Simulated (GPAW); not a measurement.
**1T-VO2 monolayer: work function by functional and basis**

Wanted: work functions and dipole of 1T-VO2 monolayer, with the cost of each level.

Program: GPAW 26.7.0. Level of theory: GPAW, PAW setups; layer in a repeated cell with vacuum, relaxation of atoms and in-plane cell, in the first sound run; inputs show where later runs differ. Results are calculated unless marked as measured.

Report form: the programs' logs are mostly left out.

### 1. The structure

The cell holds 3 atoms: 2 O and 1 V. Cell: a = 2.965 Å, b = 2.965 Å, c = 20.282 Å, α = 90.0°, β = 90.0°, γ = 120.0°. Vacuum lies along c.

### 2. Relaxation

The atoms are relaxed first, since the surface dipole, and with it the work function, follows the positions of the outer layers.

run.py

```python
import json
import numpy as np
from ase import Atoms
from ase.filters import FrechetCellFilter
from ase.optimize import BFGS
from gpaw import GPAW, PW

slab = Atoms(
    ['O', 'V', 'O'],
    positions=[
        [1.48237, 0.85584, 9.00000],
        [0.00000, 0.00000, 10.14078],
        [-0.00000, 1.71169, 11.28155]],
    cell=[[2.96473, 0.0, 0.0], [-1.48237, 2.56753, 0.0], [0.0, 0.0, 20.2816]],
    pbc=[True, True, True],
    magmoms=[0.0, 1.0, 0.0])

slab.calc = GPAW(mode=PW(600), xc='PBE', kpts={'size': (12, 12, 1), 'gamma': True},
                 occupations={'name': 'fermi-dirac', 'width': 0.05}, nbands='160%',
                 convergence={'density': 1e-05}, maxiter=200,
                 symmetry={'tolerance': 1e-3}, txt='slab.txt')
result = {}
# The in-plane cell is free; stress needs a cell that repeats along all three vectors
path = []
opt = BFGS(FrechetCellFilter(slab, mask=[1, 1, 0, 0, 0, 1]), maxstep=0.2)
opt.attach(lambda: path.append((slab.get_potential_energy(), slab.positions.tolist(), slab.get_forces().tolist())))
result['relaxed'] = bool(opt.run(fmax=0.02, steps=45))
result['path'] = path
result['cell'] = slab.cell.tolist()
print('in-plane lattice', slab.cell.cellpar().round(4)[[0, 1, 5]])
energy = slab.get_potential_energy()
fermi = slab.calc.get_fermi_level()
v = slab.calc.get_electrostatic_potential().mean((0, 1)) - fermi
n = slab.calc.get_pseudo_density().mean((0, 1))
L = slab.cell[2, 2]
z = np.arange(len(v)) * L / len(v)
low, high = slab.positions[:, 2].min(), slab.positions[:, 2].max()
below, above = np.interp([low - 6.8, high + 6.8], z, v)
slopes = [np.interp(x, z, np.gradient(v, z)) for x in (low - 6.8, high + 6.8)]
eps = np.array([[slab.calc.get_eigenvalues(k, s) for k in range(len(slab.calc.get_ibz_k_points()))]
                for s in range(slab.calc.get_number_of_spins())]) - fermi
top, bottom = eps[eps < 0].max(), eps[eps > 0].min()
dipole = slab.get_dipole_moment()[2]
print(f'energy {energy:.4f} eV, Fermi level {fermi:.4f} eV, dipole {dipole:.5f} e A')
print(f'potential 6.8 A off the faces, from the Fermi level: lower {below:.4f} eV, upper {above:.4f} eV')
print(f'slope of the potential there: lower {slopes[0]:.5f}, upper {slopes[1]:.5f} eV/A')
print(f'nearest levels on the mesh: {top:.4f} and {bottom:.4f} eV')
print('magnetic moment', round(slab.get_magnetic_moment(), 3))
result.update(energy=energy, fermi=fermi, dipole=dipole, below=below, above=above, slopes=slopes, edges=[top, bottom],
              z=z.tolist(), v=v.tolist(), n=n.tolist(), positions=slab.positions.tolist(),
              forces=slab.get_forces(apply_constraint=False).tolist(), moments=slab.get_magnetic_moments().tolist())
json.dump(result, open('result.json', 'w'))
```

Started as:

```bash
OMP_NUM_THREADS=1 OPENBLAS_NUM_THREADS=1 python run.py
```

It took 11 min on 1 thread of Arm Neoverse V2, shared host; peak memory 0.42 GiB.

This step gave:

| Property | Result |
| --- | --- |
| dipole along the normal | -3.81e-4 e·Å |
| levels nearest the Fermi level on the mesh | -0.004541, 0.01225 eV from the Fermi level |
| site moments | -0.008182, 0.9420, -0.008182 μB |
| sum of the site moments | 0.9256 μB |

The electrostatic potential energy of an electron (without an applied field's), less the Fermi level, planar mean by z:

```csv
z (Å),"electrostatic potential energy of an electron (without an applied field's), less the Fermi level, planar mean (eV)"
0.0,6.63
0.5,6.63
1.0,6.63
1.5,6.63
2.0,6.63
2.5,6.63
3.0,6.63
3.5,6.63
4.0,6.63
4.5,6.63
5.0,6.63
5.5,6.63
6.0,6.62
6.5,6.62
7.0,6.61
7.5,6.55
8.0,6.19
8.5,3.63
9.0,-9.91
9.5,-10.2
10.0,-18.7
10.5,-14.2
11.0,-12.1
11.5,-2.12
12.0,5.37
12.5,6.44
13.0,6.60
13.5,6.63
14.0,6.63
14.5,6.63
15.0,6.63
15.5,6.63
16.0,6.63
16.5,6.63
17.0,6.63
17.5,6.63
18.0,6.63
18.5,6.63
19.0,6.63
19.5,6.63
20.0,6.63
```

The pseudo valence density, planar mean oscillates, so the rows of the table below give means over windows of 1 Å about each position, cut where the curve ends. Its maxima inside the range that stand out by 2 % of the span (Å: e/Å³): 9.1: 1.07, 10.1: 2.13, 11.2: 1.07. Its minima: 9.5: 0.889, 10.8: 0.889.

The pseudo valence density, planar mean by z; means over each step:

z (Å), pseudo valence density, planar mean (e/Å³) and a bar:
```
        6       0.00 
        7       0.00 
        8       0.07 #
        9       0.80 ################
       10       1.53 ##############################
       11       0.96 ###################
       12       0.19 ####
       13       0.00 
       14       0.00
```

Site moment by atom:

```csv
atom,site moment (μB)
O1,-0.008
V2,0.942
O3,-0.008
```

The relaxation lowered the energy of the cell by 0.506 eV (energies extrapolated to zero smearing; the optimiser's log prints free energies). The largest force left on a free atom is 0.0041 eV/Å.

### 3. Plane waves, PBE

The work function is the vacuum plateau of the electrostatic potential less the Fermi level; a dipole layer lets the two faces have plateaus of their own.

This step: GPAW, PAW setups; slab in vacuum (GPAW 26.7.0).

The cell differs from the one that the last finished run ended in (c 20.282 → 20.047 Å).

Changes to run.py since step 2:

```diff
@@ -3,4 +3,2 @@
 from ase import Atoms
-from ase.filters import FrechetCellFilter
-from ase.optimize import BFGS
 from gpaw import GPAW, PW
@@ -10,22 +8,15 @@
     positions=[
-        [1.48237, 0.85584, 9.00000],
-        [0.00000, 0.00000, 10.14078],
-        [-0.00000, 1.71169, 11.28155]],
-    cell=[[2.96473, 0.0, 0.0], [-1.48237, 2.56753, 0.0], [0.0, 0.0, 20.2816]],
-    pbc=[True, True, True],
+        [1.42682, 0.82377, 9.00000],
+        [-0.00000, -0.00000, 10.02344],
+        [-0.00000, 1.64755, 11.04687]],
+    cell=[[2.85364, -0.0, 0.0], [-1.42682, 2.47132, 0.0], [0.0, 0.0, 20.0469]],
+    pbc=[True, True, False],
     magmoms=[0.0, 1.0, 0.0])
 
-slab.calc = GPAW(mode=PW(600), xc='PBE', kpts={'size': (12, 12, 1), 'gamma': True},
+slab.calc = GPAW(mode=PW(500), xc='PBE', kpts={'size': (12, 12, 1), 'gamma': True},
                  occupations={'name': 'fermi-dirac', 'width': 0.05}, nbands='160%',
                  convergence={'density': 1e-05}, maxiter=200,
+                 poissonsolver={'dipolelayer': 'xy'},
                  symmetry={'tolerance': 1e-3}, txt='slab.txt')
 result = {}
-# The in-plane cell is free; stress needs a cell that repeats along all three vectors
-path = []
-opt = BFGS(FrechetCellFilter(slab, mask=[1, 1, 0, 0, 0, 1]), maxstep=0.2)
-opt.attach(lambda: path.append((slab.get_potential_energy(), slab.positions.tolist(), slab.get_forces().tolist())))
-result['relaxed'] = bool(opt.run(fmax=0.02, steps=45))
-result['path'] = path
-result['cell'] = slab.cell.tolist()
-print('in-plane lattice', slab.cell.cellpar().round(4)[[0, 1, 5]])
 energy = slab.get_potential_energy()
```

Wall time 53 s (1 thread); peak memory 0.24 GiB.

This step gave:

```yaml
dipole_along_the_normal: -2.01e-4 e·Å
levels_nearest_the_fermi_level_on_the_mesh: -0.005916, 0.01143 eV from the Fermi level
upper_work_function: 6.629 eV
lower_work_function: 6.624 eV
site_moments: -0.008339, 0.9423, -0.008339 μB
```

Electrostatic potential energy of an electron (without an applied field's), less the Fermi level, planar mean against z:

```csv
z (Å),"electrostatic potential energy of an electron (without an applied field's), less the Fermi level, planar mean (eV)"
0,6.63
1,6.62
2,6.62
3,6.62
4,6.62
5,6.62
6,6.62
7,6.60
8,5.93
9,-12.6
10,-19.8
11,-12.9
12,5.80
13,6.60
14,6.62
15,6.63
16,6.63
17,6.63
18,6.63
19,6.63
```

The pseudo valence density, planar mean oscillates, so the rows of the table below give means over windows of 0.5 Å about each position, cut where the curve ends. Its maxima inside the range that stand out by 2 % of the span (Å: e/Å³): 8.97: 1.06, 9.93: 2.03, 11.07: 1.06. Its minima: 9.36: 0.888, 10.69: 0.888.

The pseudo valence density, planar mean by z; means over each step:

```csv
z (Å),"pseudo valence density, planar mean (e/Å³)"
6.0,4.3e-5
6.5,2.5e-4
7.0,0.00145
7.5,0.0103
8.0,0.0716
8.5,0.430
9.0,0.968
9.5,1.06
10.0,1.85
10.5,1.13
11.0,0.986
11.5,0.483
12.0,0.0882
12.5,0.0118
13.0,0.00182
13.5,3.0e-4
14.0,4.7e-5
```

Force by atom:

```csv
atom,x (eV/Å),y (eV/Å),z (eV/Å),size
O1,0.0000,0.0000,-0.0659,0.0659
V2,0.0000,0.0000,0.0000,0.0000
O3,0.0000,0.0000,0.0659,0.0659
```

The potential is flat to 9.8e-4 eV/Å where it is read, so the vacuum is wide enough.

### 4. Self-consistent run: xc = "LDA"

The same geometry under LDA, to see how far the functional moves the levels against the vacuum.

Changes to run.py since step 3:

```diff
@@ -15,3 +15,3 @@
 
-slab.calc = GPAW(mode=PW(500), xc='PBE', kpts={'size': (12, 12, 1), 'gamma': True},
+slab.calc = GPAW(mode=PW(500), xc='LDA', kpts={'size': (12, 12, 1), 'gamma': True},
                  occupations={'name': 'fermi-dirac', 'width': 0.05}, nbands='160%',
```

Elapsed: 48 s, on 1 thread; peak memory 0.23 GiB.

Numbers from this step:

* levels nearest the Fermi level on the mesh: -1.07e-4, 0.01237 eV from the Fermi level
* upper work function: 6.909 eV
* lower work function: 6.904 eV
* site moments: 0.002964, 0.9035, 0.002964 μB
* sum of the site moments: 0.9094 μB

Table of electrostatic potential energy of an electron (without an applied field's), less the Fermi level, planar mean by z:

```csv
z (Å),"electrostatic potential energy of an electron (without an applied field's), less the Fermi level, planar mean (eV)"
0.0,6.91
0.5,6.90
1.0,6.90
1.5,6.90
2.0,6.90
2.5,6.90
3.0,6.90
3.5,6.90
4.0,6.90
4.5,6.90
5.0,6.90
5.5,6.90
6.0,6.90
6.5,6.90
7.0,6.88
7.5,6.80
8.0,6.22
8.5,2.17
9.0,-12.3
9.5,-10.8
10.0,-19.4
10.5,-11.4
11.0,-12.6
11.5,1.17
12.0,6.08
12.5,6.78
13.0,6.88
13.5,6.90
14.0,6.90
14.5,6.91
15.0,6.91
15.5,6.91
16.0,6.91
16.5,6.91
17.0,6.91
17.5,6.91
18.0,6.91
18.5,6.91
19.0,6.91
19.5,6.91
```

The pseudo valence density, planar mean oscillates, so the rows of the table below give means over windows of 1 Å about each position, cut where the curve ends. Its maxima inside the range that stand out by 2 % of the span (Å: e/Å³): 9.0: 1.06, 9.9: 2.03, 11.1: 1.06. Its minima: 9.4: 0.888, 10.7: 0.888.

Pseudo valence density, planar mean against z; means over each step:

```csv
z (Å),"pseudo valence density, planar mean (e/Å³)"
6,5.3e-5
7,0.00225
8,0.109
9,0.863
10,1.55
11,0.887
12,0.127
13,0.00271
14,6.6e-5
```

Site moment by atom:

```csv
atom,site moment (μB)
O1,0.003
V2,0.904
O3,0.003
```

Force by atom:

```csv
atom,x (eV/Å),y (eV/Å),z (eV/Å),size
O1,0.000,0.000,0.957,0.957
V2,0.000,0.000,0.000,0.000
O3,0.000,0.000,-0.957,0.957
```

The upper face's work function is 6.909 eV, against 6.629 eV in the first plane-wave PBE run at this geometry.

### 5. Self-consistent run: xc = "RPBE"

The same geometry under RPBE, to see how far the functional moves the levels against the vacuum.

Changes to run.py since step 4:

```diff
@@ -15,3 +15,3 @@
 
-slab.calc = GPAW(mode=PW(500), xc='LDA', kpts={'size': (12, 12, 1), 'gamma': True},
+slab.calc = GPAW(mode=PW(500), xc='RPBE', kpts={'size': (12, 12, 1), 'gamma': True},
                  occupations={'name': 'fermi-dirac', 'width': 0.05}, nbands='160%',
```

Run time: 53 s. Hardware: 1 thread; peak memory 0.24 GiB.

This step gave:

| Quantity | Value |
| --- | --- |
| levels nearest the Fermi level on the mesh | -0.006587, 0.01118 eV from the Fermi level |
| upper work function | 6.509 eV |
| lower work function | 6.503 eV |
| site moments | -0.01400, 0.9585, -0.01400 μB |
| sum of the site moments | 0.9305 μB |

Table of electrostatic potential energy of an electron (without an applied field's), less the Fermi level, planar mean by z:

z (Å), electrostatic potential energy of an electron (without an applied field's), less the Fermi level, planar mean (eV) and a bar from the least value:
```
      0.0        6.5 ##############################
      0.5        6.5 ##############################
      1.0        6.5 ##############################
      1.5        6.5 ##############################
      2.0        6.5 ##############################
      2.5        6.5 ##############################
      3.0        6.5 ##############################
      3.5        6.5 ##############################
      4.0        6.5 ##############################
      4.5        6.5 ##############################
      5.0        6.5 ##############################
      5.5        6.5 ##############################
      6.0        6.5 ##############################
      6.5        6.5 ##############################
      7.0        6.5 ##############################
      7.5        6.4 ##############################
      8.0        5.8 #############################
      8.5        1.8 #########################
      9.0      -12.7 ########
      9.5      -11.2 ##########
     10.0      -19.9 
     10.5      -11.9 #########
     11.0      -13.0 ########
     11.5        0.8 ########################
     12.0        5.7 #############################
     12.5        6.4 ##############################
     13.0        6.5 ##############################
     13.5        6.5 ##############################
     14.0        6.5 ##############################
     14.5        6.5 ##############################
     15.0        6.5 ##############################
     15.5        6.5 ##############################
     16.0        6.5 ##############################
     16.5        6.5 ##############################
     17.0        6.5 ##############################
     17.5        6.5 ##############################
     18.0        6.5 ##############################
     18.5        6.5 ##############################
     19.0        6.5 ##############################
     19.5        6.5 ##############################
```

The upper face's work function is 6.509 eV, against 6.629 eV in the first plane-wave PBE run at this geometry.

### 6. Self-consistent run: xc = "revPBE"

The same geometry under revPBE, to see how far the functional moves the levels against the vacuum.

Changes to run.py since step 5:

```diff
@@ -15,3 +15,3 @@
 
-slab.calc = GPAW(mode=PW(500), xc='RPBE', kpts={'size': (12, 12, 1), 'gamma': True},
+slab.calc = GPAW(mode=PW(500), xc='revPBE', kpts={'size': (12, 12, 1), 'gamma': True},
                  occupations={'name': 'fermi-dirac', 'width': 0.05}, nbands='160%',
```

The job ended after 50 s (1 thread; peak memory 0.24 GiB).

Numbers from this step:

- levels nearest the Fermi level on the mesh: -0.006463, 0.01098 eV from the Fermi level
- upper work function: 6.513 eV
- lower work function: 6.507 eV
- site moments: -0.01260, 0.9545, -0.01260 μB
- sum of the site moments: 0.9292 μB

The upper face's work function is 6.513 eV, against 6.629 eV in the first plane-wave PBE run at this geometry.

### 7. Self-consistent run: xc = "vdW-DF2"

The same geometry under vdW-DF2, to see how far the functional moves the levels against the vacuum (the van der Waals functionals take revPBE setups).

Changes to run.py since step 6:

```diff
@@ -15,3 +15,3 @@
 
-slab.calc = GPAW(mode=PW(500), xc='revPBE', kpts={'size': (12, 12, 1), 'gamma': True},
+slab.calc = GPAW(mode=PW(500), xc='vdW-DF2', kpts={'size': (12, 12, 1), 'gamma': True},
                  occupations={'name': 'fermi-dirac', 'width': 0.05}, nbands='160%',
```

Wall time 63 s (1 thread); peak memory 0.37 GiB.

Numbers from this step:

```
dipole along the normal                    : -2.00e-4 e·Å
levels nearest the Fermi level on the mesh : -0.01558, 0.01491 eV from the Fermi level
upper work function                        : 7.173 eV
lower work function                        : 7.168 eV
site moments                               : -7.92e-4, 0.9333, -7.92e-4 μB
sum of the site moments                    : 0.9317 μB
```

Table of electrostatic potential energy of an electron (without an applied field's), less the Fermi level, planar mean by z:

```csv
z (Å),"electrostatic potential energy of an electron (without an applied field's), less the Fermi level, planar mean (eV)"
0.0,7.17
0.5,7.17
1.0,7.17
1.5,7.17
2.0,7.17
2.5,7.17
3.0,7.17
3.5,7.17
4.0,7.17
4.5,7.17
5.0,7.17
5.5,7.16
6.0,7.16
6.5,7.16
7.0,7.13
7.5,7.02
8.0,6.38
8.5,2.25
9.0,-12.3
9.5,-11.1
10.0,-19.8
10.5,-11.7
11.0,-12.7
11.5,1.24
12.0,6.24
12.5,7.01
13.0,7.14
13.5,7.16
14.0,7.17
14.5,7.17
15.0,7.17
15.5,7.17
16.0,7.17
16.5,7.17
17.0,7.17
17.5,7.17
18.0,7.17
18.5,7.17
19.0,7.17
19.5,7.17
```

The upper face's work function is 7.173 eV, against 6.629 eV in the first plane-wave PBE run at this geometry.

### 8. OptPBE vdW: xc = "optPBE-vdW"

The same geometry under optPBE-vdW, to see how far the functional moves the levels against the vacuum (the van der Waals functionals take revPBE setups).

Changes to run.py since step 7:

```diff
@@ -15,3 +15,3 @@
 
-slab.calc = GPAW(mode=PW(500), xc='vdW-DF2', kpts={'size': (12, 12, 1), 'gamma': True},
+slab.calc = GPAW(mode=PW(500), xc='optPBE-vdW', kpts={'size': (12, 12, 1), 'gamma': True},
                  occupations={'name': 'fermi-dirac', 'width': 0.05}, nbands='160%',
```

Wall time 63 s (1 thread); peak memory 0.37 GiB.

Numbers from this step:

| Property | Result |
| --- | --- |
| levels nearest the Fermi level on the mesh | -0.007947, 0.01207 eV from the Fermi level |
| upper work function | 6.901 eV |
| lower work function | 6.895 eV |
| site moments | -0.008025, 0.9449, -0.008025 μB |
| sum of the site moments | 0.9288 μB |

The upper face's work function is 6.901 eV, against 6.629 eV in the first plane-wave PBE run at this geometry.

### 9. Real-space grid: mode = "fd"

A real-space grid is a second complete basis, so it checks the plane-wave result.

Changes to run.py since step 8:

```diff
@@ -3,3 +3,3 @@
 from ase import Atoms
-from gpaw import GPAW, PW
+from gpaw import GPAW
 
@@ -15,3 +15,3 @@
 
-slab.calc = GPAW(mode=PW(500), xc='optPBE-vdW', kpts={'size': (12, 12, 1), 'gamma': True},
+slab.calc = GPAW(mode='fd', h=0.18, xc='PBE', kpts={'size': (12, 12, 1), 'gamma': True},
                  occupations={'name': 'fermi-dirac', 'width': 0.05}, nbands='160%',
```

Run time: 97 s. Hardware: 1 thread; peak memory 0.4 GiB.

Numbers from this step:

- dipole along the normal: -2.05e-4 e·Å
- levels nearest the Fermi level on the mesh: -0.004155, 0.01754 eV from the Fermi level
- upper work function: 6.643 eV
- lower work function: 6.637 eV
- site moments: -0.008039, 0.9421, -0.008039 μB
- sum of the site moments: 0.9260 μB

The upper face's work function is 6.643 eV, against 6.629 eV in the first plane-wave PBE run at this geometry.

[end of part 1 of 2]

[Logs are printed without paths, hosts, clocks, repeated set-up lines and the standing remarks that a program may print on its own settings, such as how far it seeks lower states.]

[Hosts, paths, dates, database ids (printed as entryN), source tags and the programs' standing remarks are cut or masked in the printed files.]
